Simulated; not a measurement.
**Phonons of AgIr in the L10 ordering**

Question: is the lattice of AgIr in the L10 ordering stable, and if so, what are its coupling constant and resistivity?

Program: an electronic-structure code. Level of theory: DFT PBE, scalar-relativistic, plane waves, PAW. Results are calculated unless marked as measured.

The structure was built from a prototype and need not be the compound's stable phase.

## 1. Starting point

The structure is tetragonal, space group P4/mmm (No. 123). Conventional cell: a = 2.806 Å, b = 2.806 Å, c = 3.969 Å, α = 90.00°, β = 90.00°, γ = 90.00°. Nearest to Ag lie 4 Ag at 2.81 Å and 8 Ir at 2.81 Å. Nearest to Ir lie 4 Ir at 2.81 Å and 8 Ag at 2.81 Å. Farther neighbours are not listed.

Structure file:

```cif
data_structure
_symmetry_space_group_name_H-M 'P 1'
_symmetry_Int_Tables_number 1
_cell_length_a 2.8064
_cell_length_b 2.8064
_cell_length_c 3.9690
_cell_angle_alpha 90.000
_cell_angle_beta 90.000
_cell_angle_gamma 90.000
_cell_volume 31.26
loop_
_atom_site_label
_atom_site_type_symbol
_atom_site_fract_x
_atom_site_fract_y
_atom_site_fract_z
_atom_site_occupancy
Ag1 Ag 0.00000 0.00000 0.00000 1
Ir2 Ir 0.50000 0.50000 0.50000 1
```

## 2. Relaxing cell and atoms

The structure is brought to rest under this functional.

Input file input.yaml:

```yaml
crystal:
  lattice:
    - [2.80645, 0.0, 0.0]
    - [0.0, 2.80645, 0.0]
    - [0.0, 0.0, 3.96896]
  atoms:
    - { symbol: Ag, position: [0.0, 0.0, 0.0] }
    - { symbol: Ir, position: [0.5, 0.5, 0.5] }
kpoints:
  mp_grid: { grid: [10, 10, 8] }
hamiltonian:
  xc: pbe
scf:
  occupations: { method: gaussian, width: 0.1 }
output:
  forces: true
  stress: true
  eigenvalues: true
relax:
  adjacent_minimum: "off"
  f_tol: 0.005
  max_steps: 80
  cell: { stress_tol: 0.05 }
```

Launch:

```sh
dft run input.yaml --threads 4 --pin off --max-ram 8192MiB --backend cpu --events-out ev --progress --plain --runs-dir out
```

Numbers of over 12 decimals in the logs are rounded to 6 here.

Output:

```text
Engine: dft, x86_64-unknown-linux-gnu
Pseudopotentials: kind: paw
Pseudopotential: Ag, paw, valence charge 19, recommended cutoff 420 eV (normal), Ag.paw
Pseudopotential: Ir, paw, valence charge 17, recommended cutoff 420 eV (normal), Ir.paw
Functional definition: PBE
  parameter kappa = 0.804
  parameter beta = 0.066725
  exchange = pbe_x(kappa = kappa, mu = beta*pi^2/3)
  correlation = pbe_c(beta = beta)
Crystal: 2 atoms, lattice volume = 31.260 Å³
Basis set: ecut = 420 eV, 609 PW (Γ), exchange–correlation on 40×40×54 points (8 copies of the dense FFT grid, shifted against one another)
Bands: 22, of which v1, the nominal top of the filled ones, is band 18 counted from 1 (17 counted from 0)
Symmetry: 16 space group operations
Space group: P4/mmm (ITA 123), of the structure as read, at distance tolerance 3.2e-5 Å
k-points: 105 of 800
Non-local potential: Ag, projectors of the file, l = 0: 3, l = 1: 2, l = 2: 2, l = 3: 1
Non-local potential: Ir, projectors of the file, l = 0: 3, l = 1: 2, l = 2: 2, l = 3: 1
PAW form: soft (Blöchl's): semilocal exchange-correlation on the pseudo side does not see the compensation charge
PAW one-centre angular grid: Ag, 590 points (default); XC on 64 Gauss nodes
PAW one-centre angular grid: Ir, 590 points (default); XC on 64 Gauss nodes
Initial density: superposition of atomic densities (neutral atoms: chi_scale 0, normalization atom), corrected by the library's trained network
Initial wavefunctions: pseudopotential atomic-orbital guess
Functional: x = pbe(κ = 0.804, μ = 0.219515), c = pbe(β = 0.066725)
SCF iter   1: F=—  HF=-19524.630054 eV  |F-HF|=—  |Δ(HF+E_count)|=         —  Δρ=1.13e-2  dr2=2.81e-2  ethr=1.77e-3  ⟨swp⟩=4.2  Hψ=8456  notcnv=0
preconditioner: auto → Kerker (q_TF=auto, 2.793 Å⁻¹)  [metal: Δε(μ)=0.013 eV  Ē_g=9.331 eV  σ=0.100 eV  W_gap=0.07  n_scr=14 (ndim 8)  ℏωp=29.7 eV  f_vac=0.000  D(μ)=3.26/eV (n_scr^D=36)]
SCF iter   2: F=—  HF=-19524.625199 eV  |F-HF|=—  |Δ(HF+E_count)|=   4.85e-3  Δρ=5.38e-3  dr2=5.85e-3  ethr=7.81e-5  ⟨swp⟩=1.0  Hψ=3150  notcnv=0
SCF iter   3: F=—  HF=-19524.623898 eV  |F-HF|=—  |Δ(HF+E_count)|=   1.30e-3  Δρ=1.32e-3  dr2=7.75e-4  ethr=1.62e-5  ⟨swp⟩=2.1  Hψ=3658  notcnv=0
SCF iter   4: F=—  HF=-19524.623757 eV  |F-HF|=—  |Δ(HF+E_count)|=   1.40e-4  Δρ=5.52e-4  dr2=1.17e-4  ethr=2.15e-6  ⟨swp⟩=1.2  Hψ=2331  notcnv=0
SCF iter   5: F=—  HF=-19524.623725 eV  |F-HF|=—  |Δ(HF+E_count)|=   3.26e-5  Δρ=1.45e-4  dr2=1.03e-5  ethr=3.26e-7  ⟨swp⟩=2.3  Hψ=3340  notcnv=0
SCF iter   6: F=—  HF=-19524.623728 eV  |F-HF|=—  |Δ(HF+E_count)|=   2.69e-6  Δρ=2.89e-5  dr2=2.73e-7  ethr=2.87e-8  ⟨swp⟩=2.2  Hψ=3038  notcnv=0
SCF iter   7: F=-19524.623728 eV  HF=-19524.623728 eV  |F-HF|=3.67e-9  |Δ(HF+E_count)|=   2.32e-8  Δρ=7.27e-6  dr2=1.22e-8  ethr=2.78e-10  ⟨swp⟩=5.1  Hψ=8717  notcnv=0
SCF 1 converged in 7 iterations: F = -19524.623728 eV  dr2 = 1.22e-8
  greatest PAW one-centre occupation: 1.001 electrons in one spin orbital (limit 2), on the Ag atom at site 0 (counted from 0), in its partial waves of l = 0
relax step   1: F+E_penalty+E_count = -19524.62372755 eV  Δ(F+E_penalty+E_count) = +0.000e0 eV  max|allowed force component| = 2.258e-29 eV/Å  Δτ_max = 0.0000 Å  P = +2.901 GPa  Ω = 31.260 Å³  (7 SCF iters, dr2 threshold 1.00e-7 eV, accepted)
Crystal: 2 atoms, lattice volume = 32.135 Å³
Basis set: ecut = 420 eV, 649 PW (Γ), exchange–correlation on 40×40×54 points (8 copies of the dense FFT grid, shifted against one another)
Initial density: handed on by an earlier stage of this run
Initial wavefunctions: those handed on with the density
iter 1 solved again at ethr=8.56e-5 eV; its pass at ethr=3.10e-3 eV (dr2=3.08e-2 eV) is discarded
SCF iter   1: F=—  HF=-19524.694231 eV  |F-HF|=—  |Δ(HF+E_count)|=         —  Δρ=8.16e-3  dr2=3.01e-2  ethr=8.56e-5  ⟨swp⟩=1.1  Hψ=11663  notcnv=0
preconditioner: auto → Kerker (q_TF=auto, 2.780 Å⁻¹)  [metal: Δε(μ)=0.002 eV  Ē_g=9.138 eV  σ=0.100 eV  W_gap=0.01  n_scr=14 (ndim 8)  ℏωp=29.3 eV  f_vac=0.000  D(μ)=3.97/eV (n_scr^D=50)]
SCF iter   2: F=—  HF=-19524.690259 eV  |F-HF|=—  |Δ(HF+E_count)|=   3.97e-3  Δρ=3.69e-3  dr2=7.75e-3  ethr=8.37e-5  ⟨swp⟩=1.0  Hψ=2311  notcnv=0
SCF iter   3: F=—  HF=-19524.688881 eV  |F-HF|=—  |Δ(HF+E_count)|=   1.38e-3  Δρ=9.70e-4  dr2=7.05e-4  ethr=2.15e-5  ⟨swp⟩=1.0  Hψ=2314  notcnv=0
SCF iter   4: F=—  HF=-19524.688743 eV  |F-HF|=—  |Δ(HF+E_count)|=   1.38e-4  Δρ=2.73e-4  dr2=3.07e-5  ethr=1.96e-6  ⟨swp⟩=1.5  Hψ=2455  notcnv=0
SCF iter   5: F=—  HF=-19524.688714 eV  |F-HF|=—  |Δ(HF+E_count)|=   2.90e-5  Δρ=6.44e-5  dr2=2.06e-6  ethr=8.54e-8  ⟨swp⟩=2.4  Hψ=3626  notcnv=0
SCF iter   6: F=-19524.688714 eV  HF=-19524.688714 eV  |F-HF|=1.41e-8  |Δ(HF+E_count)|=   2.93e-7  Δρ=1.46e-5  dr2=6.47e-8  ethr=5.56e-10  ⟨swp⟩=5.0  Hψ=9280  notcnv=0
SCF 2 converged in 6 iterations: F = -19524.688714 eV  dr2 = 6.47e-8
  greatest PAW one-centre occupation: 1.000 electrons in one spin orbital (limit 2), on the Ag atom at site 0 (counted from 0), in its partial waves of l = 0
relax step   2: F+E_penalty+E_count = -19524.68871390 eV  Δ(F+E_penalty+E_count) = -6.499e-2 eV  max|allowed force component| = 2.514e-29 eV/Å  Δτ_max = 0.0000 Å  P = -1.995 GPa  Ω = 32.135 Å³  energy of the carried Pulay correction = -3.635e-4 eV  (6 SCF iters, dr2 threshold 2.00e-7 eV, accepted)
Crystal: 2 atoms, lattice volume = 31.021 Å³
Basis set: ecut = 420 eV, 619 PW (Γ), exchange–correlation on 40×40×54 points (8 copies of the dense FFT grid, shifted against one another)
iter 1 solved again at ethr=4.91e-5 eV; its pass at ethr=3.10e-3 eV (dr2=1.77e-2 eV) is discarded
SCF iter   1: F=—  HF=-19524.716881 eV  |F-HF|=—  |Δ(HF+E_count)|=         —  Δρ=7.80e-3  dr2=1.71e-2  ethr=4.91e-5  ⟨swp⟩=1.7  Hψ=12331  notcnv=0
preconditioner: auto → Kerker (q_TF=auto, 2.797 Å⁻¹)  [metal: Δε(μ)=0.004 eV  Ē_g=9.438 eV  σ=0.100 eV  W_gap=0.02  n_scr=14 (ndim 8)  ℏωp=29.8 eV  f_vac=0.000  D(μ)=3.77/eV (n_scr^D=46)]
SCF iter   2: F=—  HF=-19524.714518 eV  |F-HF|=—  |Δ(HF+E_count)|=   2.36e-3  Δρ=2.91e-3  dr2=1.25e-3  ethr=4.76e-5  ⟨swp⟩=1.2  Hψ=2385  notcnv=0
SCF iter   3: F=—  HF=-19524.714445 eV  |F-HF|=—  |Δ(HF+E_count)|=   7.22e-5  Δρ=1.25e-3  dr2=3.28e-4  ethr=3.46e-6  ⟨swp⟩=1.0  Hψ=2312  notcnv=0
SCF iter   4: F=—  HF=-19524.714428 eV  |F-HF|=—  |Δ(HF+E_count)|=   1.79e-5  Δρ=2.70e-4  dr2=3.04e-5  ethr=9.12e-7  ⟨swp⟩=1.1  Hψ=2319  notcnv=0
SCF iter   5: F=—  HF=-19524.714399 eV  |F-HF|=—  |Δ(HF+E_count)|=   2.86e-5  Δρ=1.00e-4  dr2=5.61e-6  ethr=8.44e-8  ⟨swp⟩=2.6  Hψ=3589  notcnv=0
SCF iter   6: F=-19524.714398 eV  HF=-19524.714398 eV  |F-HF|=2.90e-8  |Δ(HF+E_count)|=   1.26e-6  Δρ=2.41e-5  dr2=1.44e-7  ethr=5.56e-10  ⟨swp⟩=3.1  Hψ=8452  notcnv=0
SCF 3 converged in 6 iterations: F = -19524.714398 eV  dr2 = 1.44e-7
relax step   3: F+E_penalty+E_count = -19524.71439764 eV  Δ(F+E_penalty+E_count) = -2.568e-2 eV  max|allowed force component| = 0.000e0 eV/Å  Δτ_max = 0.0000 Å  P = +6.891 GPa  Ω = 31.021 Å³  energy of the carried Pulay correction = +1.886e-4 eV  (6 SCF iters, dr2 threshold 2.00e-7 eV, accepted)
[...]
relax step   4: F+E_penalty+E_count = -19524.73511294 eV  Δ(F+E_penalty+E_count) = -2.072e-2 eV  max|allowed force component| = 9.861e-32 eV/Å  Δτ_max = 0.0000 Å  P = +0.123 GPa  Ω = 32.026 Å³  energy of the carried Pulay correction = -2.683e-4 eV  (6 SCF iters, dr2 threshold 2.00e-7 eV, accepted)
[...]
relax step   5: F+E_penalty+E_count = -19524.73583379 eV  Δ(F+E_penalty+E_count) = -7.209e-4 eV  max|allowed force component| = 1.302e-29 eV/Å  Δτ_max = 0.0000 Å  P = -0.011 GPa  Ω = 32.103 Å³  energy of the carried Pulay correction = -2.949e-4 eV  (6 SCF iters, dr2 threshold 2.00e-7 eV, accepted)
[...]
relax step   6: F+E_penalty+E_count = -19524.73586796 eV  Δ(F+E_penalty+E_count) = -3.416e-5 eV  max|allowed force component| = 4.512e-28 eV/Å  Δτ_max = 0.0000 Å  P = -0.003 GPa  Ω = 32.092 Å³  energy of the carried Pulay correction = -2.914e-4 eV  (5 SCF iters, dr2 threshold 6.18e-8 eV, accepted)
[...]
relax step   7: F+E_penalty+E_count = -19524.73792790 eV  Δ(F+E_penalty+E_count) = -2.060e-3 eV  max|allowed force component| = 4.735e-28 eV/Å  Δτ_max = 0.0000 Å  P = +0.206 GPa  Ω = 32.092 Å³  stress off target by 5.43e-1 GPa  SCF on the basis re-selected at this cell (its energy is not comparable with the rows above)  (7 SCF iters)
[...]
relax step   8: F+E_penalty+E_count = -19524.73814828 eV  Δ(F+E_penalty+E_count) = -2.204e-4 eV  max|allowed force component| = 6.903e-29 eV/Å  Δτ_max = 0.0000 Å  P = +0.031 GPa  Ω = 32.149 Å³  energy of the carried Pulay correction = -2.031e-5 eV  (5 SCF iters, dr2 threshold 2.00e-7 eV, accepted)
[...]
relax step   9: F+E_penalty+E_count = -19524.73815226 eV  Δ(F+E_penalty+E_count) = -3.977e-6 eV  max|allowed force component| = 9.703e-29 eV/Å  Δτ_max = 0.0000 Å  P = -0.000 GPa  Ω = 32.161 Å³  energy of the carried Pulay correction = -2.429e-5 eV  (5 SCF iters, dr2 threshold 2.26e-8 eV, accepted)
iter 1 solved again at ethr=7.81e-9 eV; its pass at ethr=3.10e-3 eV (dr2=2.81e-6 eV) is discarded
SCF iter   1: F=—  HF=-19524.738261 eV  |F-HF|=—  |Δ(HF+E_count)|=         —  Δρ=3.82e-5  dr2=1.89e-8  ethr=7.81e-9  ⟨swp⟩=3.3  Hψ=15443  notcnv=0
preconditioner: auto → Kerker (q_TF=auto, 2.780 Å⁻¹)  [metal: Δε(μ)=0.009 eV  Ē_g=9.119 eV  σ=0.100 eV  W_gap=0.05  n_scr=14 (ndim 8)  ℏωp=29.3 eV  f_vac=0.000  D(μ)=3.84/eV (n_scr^D=46)]
SCF iter   2: F=—  HF=-19524.738178 eV  |F-HF|=—  |Δ(HF+E_count)|=   8.26e-5  Δρ=1.94e-5  dr2=4.95e-9  ethr=5.25e-11  ⟨swp⟩=2.0  Hψ=4173  notcnv=0
SCF iter   3: F=—  HF=-19524.738179 eV  |F-HF|=—  |Δ(HF+E_count)|=   3.26e-7  Δρ=1.16e-6  dr2=2.82e-10  ethr=1.38e-11  ⟨swp⟩=2.1  Hψ=3986  notcnv=0
SCF iter   4: F=—  HF=-19524.738179 eV  |F-HF|=—  |Δ(HF+E_count)|=  3.27e-10  Δρ=4.63e-7  dr2=6.35e-11  ethr=1.00e-12  ⟨swp⟩=2.5  Hψ=3510  notcnv=0
SCF iter   5: F=—  HF=-19524.738179 eV  |F-HF|=—  |Δ(HF+E_count)|=  3.27e-11  Δρ=1.90e-7  dr2=2.51e-11  ethr=1.00e-12  ⟨swp⟩=5.0  Hψ=9452  notcnv=0
SCF iter   6: F=-19524.738179 eV  HF=-19524.738179 eV  |F-HF|=0.00e0  |Δ(HF+E_count)|=  3.64e-12  Δρ=7.38e-8  dr2=1.22e-12  ethr=1.00e-12  ⟨swp⟩=5.0  Hψ=8225  notcnv=0
SCF 10 converged in 6 iterations: F = -19524.738179 eV  dr2 = 1.22e-12
relax step  10: F+E_penalty+E_count = -19524.73817860 eV  Δ(F+E_penalty+E_count) = -2.634e-5 eV  max|allowed force component| = 6.429e-29 eV/Å  Δτ_max = 0.0000 Å  P = -0.002 GPa  Ω = 32.161 Å³  stress off target by 6.34e-3 GPa  SCF on the basis re-selected at this cell (its energy is not comparable with the rows above)  (6 SCF iters)
basis re-selected at this cell: Δ(F+E_penalty+E_count) = -2.634e-5 eV, ΔP = -0.002 GPa vs the last step (what re-selecting the basis moved, of the pressure what is left beyond the Pulay correction that the steps carried, after the strain that the cell walked since its last selection, with what the two solves' SCF thresholds leave and, on support functions, any second-order correction that the steps lacked; it is no m [...]
SCF converged after 6 iterations
Free energy (F): -19524.738179 eV
Harris-Foulkes:  -19524.738179 eV  (|F-HF|=0.00e0)
Internal energy: -19524.718982 eV  (E = F + TS)
E sigma→0 (E₀):  -19524.728580 eV
Entropy (-TS):   -0.019197 eV (-9.598 meV/atom)
Fermi energy:    19.983713 eV
--- Per-component energies (eV) ---
  E_band       = -344.576987
  E_kinetic    = 1148.939572
  E_local      = -3347.430086  (includes V_loc(G=0)·N_el)
  E_nonlocal   = 153.578199
  E_hartree    = 1438.238184
  E_xc         = -451.875643
  E_vxc        = -533.714220  (∫ρ·V_xc dr)
  E_paw        = -13124.967757  (= ΣΔE_a)
  E_vpaw       = -642.427185  (= ΣTr[D̂ρ^β])
  E_aug_tail   = 0.000376  (compensation charges beyond the density's cutoff)
  E_ewald      = -5341.201826
  E_smearing   = -0.019197  (= −TS)
  E_closure    = -0.000000  (closes the sum)
  Σ components = -19524.738179   (vs F -19524.738179, Δ=0.00e0)
--- Forces (eV/Å), atoms counted from 1 ---
  atom   1  Ag     0.00000000     0.00000000     0.00000000
  atom   2  Ir    -0.00000000    -0.00000000    -0.00000000
  max |Σ_I F_I| component: 1.24e-28 eV/Å
--- Stress (GPa, compression-positive) ---
       -0.000214      -0.000000      -0.000000
       -0.000000      -0.000214      -0.000000
       -0.000000      -0.000000      -0.006336
  P = ⅓ Tr σ = -0.0023 GPa (-0.023 kbar)
--- Band table (eV; the first three rows and the last of 105) ---
  k-point 0: bands = [... 14 lower, 16.9224, 17.0557, 20.2649, 20.2649, 20.2949, 21.0311, 26.1768, 33.2185]
  k-point 1: bands = [... 14 lower, 16.8131, 17.0580, 19.6394, 20.1756, 20.1756, 21.0265, 27.1027, 33.5091]
  k-point 2: bands = [... 14 lower, 16.4856, 17.0637, 18.4467, 19.9589, 19.9589, 21.0156, 29.1440, 34.3307]
  k-point 104: bands = [... 14 lower, 16.6209, 17.9348, 19.1680, 22.6924, 27.1185, 27.1185, 27.7708, 27.7708]
--- Relaxed structure (8 steps of the walk, 8 accepted, 2 SCFs on fresh bases) ---
  F+E_penalty+E_count = -19524.73817860 eV   max|allowed force component| = 6.429e-29 eV/Å   (the final SCF, on the basis selected at the relaxed cell)
  cell:  # Å, volume = 32.1607 Å³
    - [2.689398, 0, 0.0]
    - [0, 2.689398, 0.0]
    - [0.0, 0.0, 4.446478]
  atoms:
    - { symbol: Ag, position: [0, 0, 0.0] }
    - { symbol: Ir, position: [0.500000, 0.500000, 0.5] }
```

The job ended after 9.7 s (4 threads of Intel Xeon Platinum 8559C (Emerald Rapids), shared host; peak memory 0.43 GiB; 33 s of CPU time).

Relaxation path:

```csv
step,energy less that of the first step (eV),largest force component (eV/Å),pressure (GPa),volume (Å³)
1,0.0000,0.0000,2.90,31.26
2,-0.0650,0.0000,-2.00,32.13
3,-0.0907,0.0000,6.89,31.02
4,-0.1114,0.0000,0.12,32.03
5,-0.1121,0.0000,-0.01,32.10
6,-0.1121,0.0000,0.00,32.09
7*,-0.1142,0.0000,0.21,32.09
8,-0.1144,0.0000,0.03,32.15
9,-0.1144,0.0000,0.00,32.16
10*,-0.1145,0.0000,0.00,32.16
```

Relaxation steps marked * repeat the geometry before them on a plane-wave basis chosen anew for their cell, so energy and pressure can jump there.

Forces are held to the 16 operations that the run works with; a distortion that breaks them can't arise in this run.

```
     cell as run  before  after   change
           a (Å)   2.806  2.689   -4.2 %
           b (Å)   2.806  2.689   -4.2 %
           c (Å)   3.969  4.446  +12.0 %
volume (Å³/atom)   15.63  16.08   +2.9 %
```

Final coordinates:

```cif
data_structure
_symmetry_space_group_name_H-M 'P 1'
_symmetry_Int_Tables_number 1
_cell_length_a 2.6894
_cell_length_b 2.6894
_cell_length_c 4.4465
_cell_angle_alpha 90.000
_cell_angle_beta 90.000
_cell_angle_gamma 90.000
_cell_volume 32.16
loop_
_atom_site_label
_atom_site_type_symbol
_atom_site_fract_x
_atom_site_fract_y
_atom_site_fract_z
_atom_site_occupancy
Ag1 Ag 0.00000 0.00000 0.00000 1
Ir2 Ir 0.50000 0.50000 0.50000 1
```

Numbers from this step:

```
pressure          : -0.002255 GPa
volume per atom   : 16.08 Å³
metallic on mesh  : yes
gap on the k-mesh : 0 eV
```

The largest force is now zero by symmetry and the largest stress component 0.0063 GPa.

## 3. Tight relaxation

No force is left; the cell is relaxed once more with another smearing and tight thresholds.

Input file input.yaml:

```yaml
crystal:
  lattice:
    - [2.6893975056, 0.0, 0.0]
    - [0.0, 2.6893975056, 0.0]
    - [0.0, 0.0, 4.4464779227]
  atoms:
    - { symbol: Ag, position: [0.0, 0.0, 0.0] }
    - { symbol: Ir, position: [0.5, 0.5, 0.5] }
kpoints:
  mp_grid: { grid: [12, 12, 8] }
hamiltonian:
  xc: pbe
scf:
  occupations: { method: methfessel_paxton, width: 0.2 }
output:
  forces: true
  stress: true
  eigenvalues: true
relax:
  adjacent_minimum: "off"
  f_tol: 0.001
  max_steps: 60
  cell: { stress_tol: 0.01 }
```

Output:

```text
[the first part of the log is left out]
  E_hartree    = 1434.722899
  E_xc         = -451.923662
  E_vxc        = -533.780203  (∫ρ·V_xc dr)
  E_paw        = -13124.848657  (= ΣΔE_a)
  E_vpaw       = -642.233770  (= ΣTr[D̂ρ^β])
  E_aug_tail   = 0.000376  (compensation charges beyond the density's cutoff)
  E_ewald      = -5346.373092
  E_smearing   = -0.004819  (= −TS)
  E_closure    = 0.000000  (closes the sum)
  Σ components = -19524.722051   (vs F -19524.722051, Δ=0.00e0)
[...]
--- Stress (GPa, compression-positive) ---
       -0.009070       0.000000       0.000000
        0.000000      -0.009070       0.000000
        0.000000       0.000000       0.005013
  P = ⅓ Tr σ = -0.0044 GPa (-0.044 kbar)
--- Band table (eV; the first three rows and the last of 140) ---
[...]
--- Relaxed structure (4 steps of the walk, 3 accepted, 1 SCFs on fresh bases) ---
[...]
cell:  # Å, volume = 32.0821 Å³
    - [2.696551, 0, 0.0]
    - [0, 2.696551, 0.0]
    - [0.0, 0.0, 4.412110]
  atoms:
    - { symbol: Ag, position: [0, 0, 0.0] }
    - { symbol: Ir, position: [0.500000, 0.500000, 0.5] }
```

Elapsed: 6.9 s, on 4 threads; peak memory 0.47 GiB; 24 s of CPU time.

Step by step:

| step | energy less that of the first step (eV) | largest force component (eV/Å) | pressure (GPa) | volume (Å³) |
| --- | --- | --- | --- | --- |
| 1 | 0.0000 | 0.0000 | -0.14 | 32.16 |
| 2 | -0.0006 | 0.0000 | 0.34 | 32.03 |
| 3 | -0.0001 | 0.0000 | -0.87 | 32.21 |
| 4 | -0.0007 | 0.0000 | -0.01 | 32.08 |
| 5 | -0.0007 | 0.0000 | 0.00 | 32.08 |

The log counts 1 steps on a newly chosen plane-wave basis, not all of them marked here; energy and pressure can jump at such steps. Relaxation step 3 was tried and not accepted.

```csv
"conventional cell, symmetrised",before,after,change
a (Å),2.689,2.697,+0.3 %
b (Å),2.689,2.697,+0.3 %
c (Å),4.446,4.412,-0.8 %
volume (Å³/atom),16.08,16.04,-0.2 %
```

Final coordinates:

```cif
data_structure
_symmetry_space_group_name_H-M 'P 1'
_symmetry_Int_Tables_number 1
_cell_length_a 2.6966
_cell_length_b 2.6966
_cell_length_c 4.4121
_cell_angle_alpha 90.000
_cell_angle_beta 90.000
_cell_angle_gamma 90.000
_cell_volume 32.08
loop_
_atom_site_label
_atom_site_type_symbol
_atom_site_fract_x
_atom_site_fract_y
_atom_site_fract_z
_atom_site_occupancy
Ag1 Ag 0.00000 0.00000 0.00000 1
Ir2 Ir 0.50000 0.50000 0.50000 1
```

This step gave:

| Property | Result |
| --- | --- |
| pressure | -0.004376 GPa |
| volume per atom | 16.04 Å³ |

The largest force is now zero by symmetry and the largest stress component 0.0091 GPa, small enough for phonons.

(Continued in part 2 of 3.)

[Logs are printed without paths, hosts, clocks, repeated set-up lines and the standing remarks that a program may print on its own settings, such as how far it seeks lower states.]

[Hosts, paths, dates, database ids (printed as entryN), source tags and the programs' standing remarks are cut or masked in the printed files.]
